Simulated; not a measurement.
**Ag(111) / 4.5 Å / 3 layers Au(111) / 5.5 Å / Ag(111): current against voltage**

How does Ag(111) / 4.5 Å / 3 layers Au(111) / 5.5 Å / Ag(111) conduct as the bias rises, and where does the voltage fall?

Main program and level: unnamed code; plane-wave DFT, PBE, PAW files; density and current solved under bias between two reservoirs (Landauer), atoms on ideal sites.

## Step 1: Set-up

The cell holds 25 atoms: 22 Ag and 3 Au. Its edges and angles: a = 2.889 Å, b = 2.889 Å, c = 75.874 Å, α = 90.0°, β = 90.0°, γ = 120.0°. It derives from Ag and Au. Regions: left lead, 11 atoms (11 Ag); right lead, 11 atoms (11 Ag); film, 3 atoms (3 Au). Vacuum lies along c.

## Step 2: With a voltage probe of 50 meV

The density is solved on a 8×8 mesh with one point along the slab's normal, since vacuum closes the cell; the transmission takes a finer 14×14 mesh, because tunnelling weighs small parts of the zone. The current is taken at 300 K, and the energy step of 0.036 eV resolves that Fermi function; the density is filled with the wider smearing of 0.1 eV, which the coarser mesh needs. The outer part of each lead acts as a reservoir. The middle film gets a voltage probe: a level width of 0.05 eV and a Fermi level of its own, at which no net current enters it.

The input, input.yaml:

```yaml
crystal:
  lattice:
    - [2.8893797293, 0.0, 0.0]
    - [-1.4446898646, 2.5022762467, 0.0]
    - [0.0, 0.0, 75.8742246769]
  atoms:
    - { symbol: Ag, position: [0.0, 0.0, 0.0922579444] }
    - { symbol: Ag, position: [0.3333333333, 0.6666666667, 0.1233510947] }
    - { symbol: Ag, position: [0.6666666667, 0.3333333333, 0.1544442449] }
    - { symbol: Ag, position: [0.0, 0.0, 0.1855373952] }
    - { symbol: Ag, position: [0.3333333333, 0.6666666667, 0.2166305455] }
    - { symbol: Ag, position: [0.6666666667, 0.3333333333, 0.2477236958] }
    - { symbol: Ag, position: [0.0, 0.0, 0.278816846] }
    - { symbol: Ag, position: [0.3333333333, 0.6666666667, 0.3099099963] }
    - { symbol: Ag, position: [0.6666666667, 0.3333333333, 0.3410031466] }
    - { symbol: Ag, position: [0.0, 0.0, 0.3720962969] }
    - { symbol: Ag, position: [0.3333333333, 0.6666666667, 0.4031894471] }
    - { symbol: Au, position: [0.6666666667, 0.3333333333, 0.4624981257] }
    - { symbol: Au, position: [0.0, 0.0, 0.4934101468] }
    - { symbol: Au, position: [0.3333333333, 0.6666666667, 0.524322168] }
    - { symbol: Ag, position: [0.0, 0.0, 0.5968105529] }
    - { symbol: Ag, position: [0.3333333333, 0.6666666667, 0.6279037031] }
    - { symbol: Ag, position: [0.6666666667, 0.3333333333, 0.6589968534] }
    - { symbol: Ag, position: [0.0, 0.0, 0.6900900037] }
    - { symbol: Ag, position: [0.3333333333, 0.6666666667, 0.721183154] }
    - { symbol: Ag, position: [0.6666666667, 0.3333333333, 0.7522763042] }
    - { symbol: Ag, position: [0.0, 0.0, 0.7833694545] }
    - { symbol: Ag, position: [0.3333333333, 0.6666666667, 0.8144626048] }
    - { symbol: Ag, position: [0.6666666667, 0.3333333333, 0.8455557551] }
    - { symbol: Ag, position: [0.0, 0.0, 0.8766489053] }
    - { symbol: Ag, position: [0.3333333333, 0.6666666667, 0.9077420556] }
kpoints:
  mp_grid: { grid: [8, 8, 1] }
hamiltonian:
  xc: pbe
scf:
  occupations: { method: fermi_dirac, width: 0.1 }
  max_iter: 80
output:
  current_voltage:
    leads: [[4, 5], [18, 19]]
    bias: [0.5]
    kmesh: [14, 14]
    de: 0.036
    electrode_ends: [10, 14]
    voltage_probe: { sites: [11, 13], broadening: 0.05 }
  write_potential: true
  write_density: true
  volumetric_format: npy
```

On the command line:

```
$ dft run input.yaml --threads 4 --pin off --max-ram 15360MiB --backend cpu --events-out ev --progress --plain --runs-dir out
```

Numbers of over 12 decimals in the logs are rounded to 6 here.

Log:

```text
Engine: dft, aarch64-unknown-linux-gnu
Pseudopotentials: kind: paw
Pseudopotential: Ag, paw, valence charge 19, recommended cutoff 420 eV (normal), Ag.paw
Pseudopotential: Au, paw, valence charge 19, recommended cutoff 420 eV (normal), Au.paw
Functional definition: PBE
  parameter kappa = 0.804
  parameter beta = 0.066725
  exchange = pbe_x(kappa = kappa, mu = beta*pi^2/3)
  correlation = pbe_c(beta = beta)
Crystal: 25 atoms, lattice volume = 548.573 Å³
Basis set: ecut = 420 eV, 10729 PW (Γ)
Bands: 285, of which v1, the nominal top of the filled ones, is band 238 counted from 1 (237 counted from 0)
Symmetry: 6 space group operations
Space group: P3m1 (ITA 156), of the structure as read, at distance tolerance 8.2e-5 Å
k-points: 10 of 64 (time reversal used)
Non-local potential: Ag, projectors of the file, l = 0: 3, l = 1: 2, l = 2: 2, l = 3: 1
Non-local potential: Au, projectors of the file, l = 0: 3, l = 1: 2, l = 2: 2, l = 3: 1
PAW form: soft (Blöchl's): semilocal exchange-correlation on the pseudo side does not see the compensation charge
PAW one-centre angular grid: Ag, 590 points (default); XC on 64 Gauss nodes
PAW one-centre angular grid: Au, 590 points (default); XC on 64 Gauss nodes
Initial density: superposition of atomic densities (neutral atoms: chi_scale 0, normalization atom), corrected by the library's trained network
Initial wavefunctions: pseudopotential atomic-orbital guess
Functional: x = pbe(κ = 0.804, μ = 0.219515), c = pbe(β = 0.066725)
SCF iter   1: F=—  HF=-206437.870086 eV  |F-HF|=—  |Δ(HF+E_count)|=         —  Δρ=2.96e-3  dr2=1.98e1  ethr=1.77e-3  ⟨swp⟩=5.2  Hψ=9600  notcnv=0  defer=237
preconditioner: auto → LDOS  [metal: Δε(μ)=0.018 eV  Ē_g=10.385 eV  σ=0.100 eV  W_gap=0.05  n_scr=190 (ndim 8)  ℏωp=26.3 eV  f_vac=0.204  D(μ)=9.57/eV (n_scr^D=42)  β→1.0]
SCF iter   2: F=—  HF=-206437.811296 eV  |F-HF|=—  |Δ(HF+E_count)|=   5.88e-2  Δρ=1.31e-3  dr2=9.69e-2  ethr=1.77e-3  ⟨swp⟩=1.5  Hψ=3317  notcnv=0  defer=227
SCF iter   3: F=—  HF=-206437.807009 eV  |F-HF|=—  |Δ(HF+E_count)|=   4.29e-3  Δρ=8.85e-4  dr2=1.44e-2  ethr=2.04e-5  ⟨swp⟩=2.2  Hψ=4481  notcnv=0  defer=242
SCF iter   4: F=—  HF=-206437.805094 eV  |F-HF|=—  |Δ(HF+E_count)|=   1.91e-3  Δρ=2.31e-4  dr2=8.56e-4  ethr=3.02e-6  ⟨swp⟩=2.4  Hψ=4759  notcnv=0  defer=242
SCF iter   5: F=—  HF=-206437.804995 eV  |F-HF|=—  |Δ(HF+E_count)|=   9.93e-5  Δρ=1.19e-4  dr2=3.25e-4  ethr=1.80e-7  ⟨swp⟩=2.7  Hψ=4725  notcnv=0  defer=242
SCF iter   6: F=—  HF=-206437.804918 eV  |F-HF|=—  |Δ(HF+E_count)|=   7.76e-5  Δρ=4.65e-5  dr2=8.03e-5  ethr=6.85e-8  ⟨swp⟩=2.1  Hψ=3915  notcnv=0  defer=242
SCF iter   7: F=—  HF=-206437.805704 eV  |F-HF|=—  |Δ(HF+E_count)|=   7.86e-4  Δρ=1.30e-5  dr2=4.67e-6  ethr=1.69e-8  ⟨swp⟩=2.0  Hψ=4094  notcnv=0  defer=242
SCF iter   8: F=—  HF=-206437.805703 eV  |F-HF|=—  |Δ(HF+E_count)|=   3.22e-7  Δρ=5.60e-6  dr2=4.48e-7  ethr=9.84e-10  ⟨swp⟩=2.2  Hψ=3949  notcnv=0  defer=242
SCF iter   9: F=-206437.805703 eV  HF=-206437.805703 eV  |F-HF|=5.39e-8  |Δ(HF+E_count)|=   4.02e-8  Δρ=1.99e-6  dr2=6.55e-8  ethr=2.11e-11  ⟨swp⟩=13.4  Hψ=12971  notcnv=0
SCF 1 converged in 9 iterations: F = -206437.805703 eV  dr2 = 6.55e-8
  greatest PAW one-centre occupation: 1.000 electrons in one spin orbital (limit 2), on the Ag atom at site 8 (counted from 0), in its partial waves of l = 0
bias +0 V, iteration  1: dr2 5.55e-2 eV, mean Fermi level 12.7788 eV
bias +0 V, iteration  2: dr2 7.78e-3 eV, mean Fermi level 12.7746 eV
bias +0 V, iteration  3: dr2 4.12e-4 eV, mean Fermi level 12.7782 eV
bias +0 V, iteration  4: dr2 2.69e-5 eV, mean Fermi level 12.7780 eV
bias +0 V, iteration  5: dr2 1.57e-6 eV, mean Fermi level 12.7784 eV
bias +0 V, iteration  6: dr2 2.67e-7 eV, mean Fermi level 12.7785 eV
bias +0 V, iteration  7: dr2 6.64e-8 eV, mean Fermi level 12.7786 eV
transmission: 100 of 984 steps passed
transmission: 198 of 984 steps passed
[...]
transmission: 984 of 984 steps passed
bias +0.5 V, iteration  1: dr2 1.30e2 eV, mean Fermi level 12.7673 eV
bias +0.5 V, iteration  2: dr2 8.83e0 eV, mean Fermi level 12.7516 eV
bias +0.5 V, iteration  3: dr2 3.91e-1 eV, mean Fermi level 12.7545 eV
bias +0.5 V, iteration  4: dr2 7.93e-3 eV, mean Fermi level 12.7551 eV
bias +0.5 V, iteration  5: dr2 3.83e-5 eV, mean Fermi level 12.7546 eV
bias +0.5 V, iteration  6: dr2 2.28e-5 eV, mean Fermi level 12.7547 eV
bias +0.5 V, iteration  7: dr2 8.22e-6 eV, mean Fermi level 12.7546 eV
bias +0.5 V, iteration  8: dr2 3.85e-7 eV, mean Fermi level 12.7546 eV
bias +0.5 V, iteration  9: dr2 5.55e-8 eV, mean Fermi level 12.7546 eV
transmission: 100 of 984 steps passed
transmission: 198 of 984 steps passed
[...]
transmission: 984 of 984 steps passed
bias +0.5 V, iteration  1: dr2 4.37e-3 eV, mean Fermi level 12.7534 eV
bias +0.5 V, iteration  2: dr2 1.11e-4 eV, mean Fermi level 12.7542 eV
bias +0.5 V, iteration  3: dr2 7.72e-6 eV, mean Fermi level 12.7541 eV
bias +0.5 V, iteration  4: dr2 4.14e-7 eV, mean Fermi level 12.7541 eV
bias +0.5 V, iteration  5: dr2 2.24e-8 eV, mean Fermi level 12.7541 eV
transmission: 100 of 984 steps passed
transmission: 198 of 984 steps passed
[...]
transmission: 984 of 984 steps passed
bias +0.5 V, iteration  1: dr2 1.29e-3 eV, mean Fermi level 12.7547 eV
bias +0.5 V, iteration  2: dr2 1.17e-5 eV, mean Fermi level 12.7543 eV
bias +0.5 V, iteration  3: dr2 5.82e-6 eV, mean Fermi level 12.7544 eV
bias +0.5 V, iteration  4: dr2 2.28e-7 eV, mean Fermi level 12.7544 eV
bias +0.5 V, iteration  5: dr2 2.94e-8 eV, mean Fermi level 12.7544 eV
transmission: 100 of 984 steps passed
transmission: 198 of 984 steps passed
[...]
transmission: 984 of 984 steps passed
WARN: The output density's exchange-correlation potential varies sharply where the density is thin. Do not read a vacuum level from v_tot or v_xc, or from such a field of the output density. On a cell that repeats whose density bears no net charge and no dipole along the vacuum's axis use v_es (v_loc + v_h of the components); under efield.dipole_correction with no amplitude use v_es + v_field, which holds any externa [...]
SCF converged after 9 iterations
Free energy (F): -206437.805703 eV
Harris-Foulkes:  -206437.805703 eV  (|F-HF|=5.39e-8)
Internal energy: -206437.491438 eV  (E = F + TS)
E sigma→0 (E₀):  -206437.648570 eV
Entropy (-TS):   -0.314266 eV (-12.571 meV/atom)
Fermi energy:    12.769960 eV
--- Per-component energies (eV) ---
  E_band       = -8093.291331
  E_kinetic    = 13419.116797
  E_local      = -657573.039878  (includes V_loc(G=0)·N_el)
  E_nonlocal   = 1982.623772
  E_hartree    = 325105.188949
  E_xc         = -4751.085061
  E_vxc        = -5993.198442  (∫ρ·V_xc dr)
  E_paw        = -114964.973681  (= ΣΔE_a)
  E_vpaw       = -10139.258971  (= ΣTr[D̂ρ^β])
  E_aug_tail   = 0.011610  (compensation charges beyond the density's cutoff)
  E_ewald      = 230344.666053
  E_smearing   = -0.314266  (= −TS)
  E_closure    = 0.000000  (closes the sum)
  Σ components = -206437.805703   (vs F -206437.805703, Δ=0.00e0)
--- Band table (eV; the first three rows and the last of 10) ---
  k-point 0: bands = [... 234 lower, 9.7763, 9.8454, 9.8454, 9.8461, 9.8461, 10.1858, 10.1858, 10.5878, ... 43 higher]
  k-point 1: bands = [... 234 lower, 9.8651, 9.8657, 10.1423, 10.1581, 10.1787, 10.3296, 10.7414, 10.7831, ... 43 higher]
  k-point 2: bands = [... 234 lower, 10.1638, 10.4705, 10.5028, 10.5944, 10.7686, 11.2319, 11.2396, 12.0517, ... 43 higher]
  k-point 9: bands = [... 234 lower, 15.2306, 15.2514, 15.2553, 15.4419, 15.4433, 15.6795, 15.6802, 15.9433, ... 43 higher]
--- Current–voltage curve ---
  leads      : [4, 5] from 7.00 to 30.59 and [18, 19] from 45.28 to 68.87 Å, reservoirs outside 22.01 and 53.86
  electrodes : end at 30.59 and 45.28 Å
  density    : 303 bands, filled at a thermal energy of 1.000e-1 eV; current at 300 K
  bias (V)   current (A)   every other point   every other energy   edges, levels   drop (V)   electrons moved   misfit (meV)   iterations
        +0      0.0000e0            0.0000e0             0.0000e0        0.0000e0     +0.000            0.00e0           44.5   7
      +0.5     5.5800e-7           5.0956e-7            5.5820e-7      1.1081e-13     +0.491           6.02e-3           45.5   19
  At 0 V the conductance is 1.1043e-6 S, 1.5273e13 S/m².
```

Elapsed: 6.9 min, on 4 threads of Arm Neoverse V2, shared host; peak memory 3.9 GiB.

In the SCF lines HF is the Harris–Foulkes energy and dr2 the Hartree energy of the density residual, in eV; the loop may stop once dr2 is under the threshold and the program's other checks hold. Hψ counts applications of the Hamiltonian.

Numbers from this step:

- free energy: -206437.8057 eV
- energy at zero smearing: -206437.6486 eV
- Fermi energy: 12.77 eV
- conductance at 0 V: 1.53e13 S/m²
- conductance at 0 V per cell: 0.01425 G₀
- current at 0.5 V: 5.58e-7 A
- voltage drop at 0.5 V: 0.4914 V
- cell area: 7.230 Å²
- I/V at the lowest positive bias, per cell: 0.01440 G₀

Cell area 7.230 Å². The current through one cell, I by bias:

| bias (V) | current through one cell, I (μA) |
| --- | --- |
| 0.000 | 0 |
| 0.500 | 0.558 |

Curves for up to five of the biases; the window between the two Fermi levels is ±V/2. Table of transmission per spin, zone mean by energy, zero at the mean Fermi level; read off at these points:

```
energy (eV)      0 V    0.5 V
     -0.540        -  0.00500
     -0.504        -  0.00492
     -0.468        -  0.00522
     -0.432        -  0.00599
     -0.396        -  0.00745
     -0.360        -  0.00974
     -0.324        -   0.0123
     -0.288  0.00879   0.0134
     -0.252  0.00843   0.0122
     -0.216  0.00750   0.0104
     -0.180  0.00673  0.00880
     -0.144  0.00639  0.00855
     -0.108  0.00637  0.00880
     -0.072  0.00667  0.00848
     -0.036  0.00734  0.00734
      0.000  0.00839  0.00622
      0.036  0.00928  0.00554
      0.072  0.00998  0.00527
      0.108   0.0114  0.00532
      0.144   0.0118  0.00583
      0.180   0.0104  0.00696
      0.216  0.00844  0.00883
      0.252  0.00712   0.0111
      0.288  0.00655   0.0129
      0.324        -   0.0137
      0.360        -   0.0126
      0.396        -   0.0103
      0.432        -  0.00858
      0.468        -  0.00754
      0.504        -  0.00619
      0.540        -  0.00664
```

Open channels of the leads at 0 V, zone mean against energy, zero at the Fermi level:

| energy (eV) | channels left | channels right |
| --- | --- | --- |
| -0.288 | 0.842 | 0.842 |
| -0.252 | 0.842 | 0.842 |
| -0.216 | 0.842 | 0.842 |
| -0.180 | 0.842 | 0.842 |
| -0.144 | 0.842 | 0.842 |
| -0.108 | 0.842 | 0.842 |
| -0.072 | 0.842 | 0.842 |
| -0.036 | 0.842 | 0.842 |
| 0.000 | 0.842 | 0.842 |
| 0.036 | 0.842 | 0.842 |
| 0.072 | 0.811 | 0.811 |
| 0.108 | 0.811 | 0.811 |
| 0.144 | 0.811 | 0.811 |
| 0.180 | 0.811 | 0.811 |
| 0.216 | 0.811 | 0.811 |
| 0.252 | 0.811 | 0.811 |
| 0.288 | 0.811 | 0.811 |

Table of Hartree potential energy less that at 0 V, planar mean, 0.5 V by z:

z (Å), Hartree potential energy less that at 0 V, planar mean, 0.5 V (eV) and a bar from the least value:
```
      0.0     -0.026 ###############
      2.5      0.090 ######################
      5.0      0.200 ############################
      7.5      0.225 ##############################
     10.0      0.226 ##############################
     12.5      0.225 ##############################
     15.0      0.224 ##############################
     17.5      0.222 ##############################
     20.0      0.222 ##############################
     22.5      0.221 ##############################
     25.0      0.221 ##############################
     27.5      0.223 ##############################
     30.0      0.221 ##############################
     32.5      0.196 ############################
     35.0      0.173 ###########################
     37.5      0.175 ###########################
     40.0      0.171 ###########################
     42.5     -0.029 ###############
     45.0     -0.264 #
     47.5     -0.272 
     50.0     -0.268 
     52.5     -0.270 
     55.0     -0.271 
     57.5     -0.270 
     60.0     -0.272 
     62.5     -0.273 
     65.0     -0.273 
     67.5     -0.274 
     70.0     -0.271 
     72.5     -0.183 #####
     75.0     -0.067 ############
```

The biased cycles converged, and the potential of a lead differs from one period to the next by at most 45 meV, within some hundredths of an eV as wanted.

By hand: at 0.5 V the transmission averages 0.00741 per spin between −V/2 and V/2, so I ≈ G0 T V = 7.748×10⁻⁵ S × 0.00741 × 0.5 V = 2.9e-7 A, against 5.6e-7 A from the program's sum. The listed transmission is the coherent part alone; the rest of the current passes by way of the voltage probe.

(Part 1 of 2 ends here.)

[Logs are printed without paths, hosts, clocks, repeated set-up lines and the standing remarks that a program may print on its own settings, such as how far it seeks lower states.]

[Hosts, paths, dates, database ids (printed as entryN), source tags and the programs' standing remarks are cut or masked in the printed files.]
